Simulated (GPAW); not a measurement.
Records of electronic-structure calculations.

```json
{"subject": "The basis that the transmission of an Ir chain with one P atom in line needs", "lattice_ang": [[9.0, 0.0, 0.0], [0.0, 9.0, 0.0], [0.0, 0.0, 34.2382]], "atoms": [["Ir", 0.5, 0.5, 0.0336], ["Ir", 0.5, 0.5, 0.1008], ["Ir", 0.5, 0.5, 0.1679], ["Ir", 0.5, 0.5, 0.2351], ["Ir", 0.5, 0.5, 0.3023], ["Ir", 0.5, 0.5, 0.3695], ["Ir", 0.5, 0.5, 0.4366], ["P", 0.5, 0.5, 0.5], ["Ir", 0.5, 0.5, 0.5634], ["Ir", 0.5, 0.5, 0.6305], ["Ir", 0.5, 0.5, 0.6977], ["Ir", 0.5, 0.5, 0.7649], ["Ir", 0.5, 0.5, 0.8321], ["Ir", 0.5, 0.5, 0.8992], ["Ir", 0.5, 0.5, 0.9664]], "method": "GPAW LCAO, PAW setups; Landauer transmission from Green's functions with principal layers (ASE), zero bias (and 1 further level or step)", "program": "GPAW 26.7.0", "settings_of_one_run": "DZP basis, PBE, grid spacing 0.2 Å, smearing width 0.1 eV, energies (-2, 2, 0.05) eV, broadening 0.0001 eV, 1×1×3 SCF mesh, 10 k-points along the leads, period 11.5 Å, temperature 500 K, bias (0.1, 0.2, 0.5, 1, 1.5, 2) V", "cost": "6 runs, 13 min in all on 1 thread of Intel Xeon Platinum 8488C (Sapphire Rapids), shared host (the runs of this entry)", "notes": "The geometry was built from estimated bond lengths and not relaxed, so the numbers describe this model structure. The run had no spin polarisation, so a magnetic state, which chains and small molecules with open shells often have, wasn’t tested. Spin-orbit coupling is left out, which matters for the heavy atoms here. The currents use the zero-bias T(E) throughout, which holds only while the bias is small against the distance to the nearest feature.", "results": {"conductance": "2.75 G₀", "transmission_at_the_fermi_level_mean_of_the_spins": "2.75"}}
```

[Logs are printed without paths, hosts, clocks, repeated set-up lines and the standing remarks that a program may print on its own settings, such as how far it seeks lower states.]

[Hosts, paths, dates, database ids (printed as entryN), source tags and the programs' standing remarks are cut or masked in the printed files.]
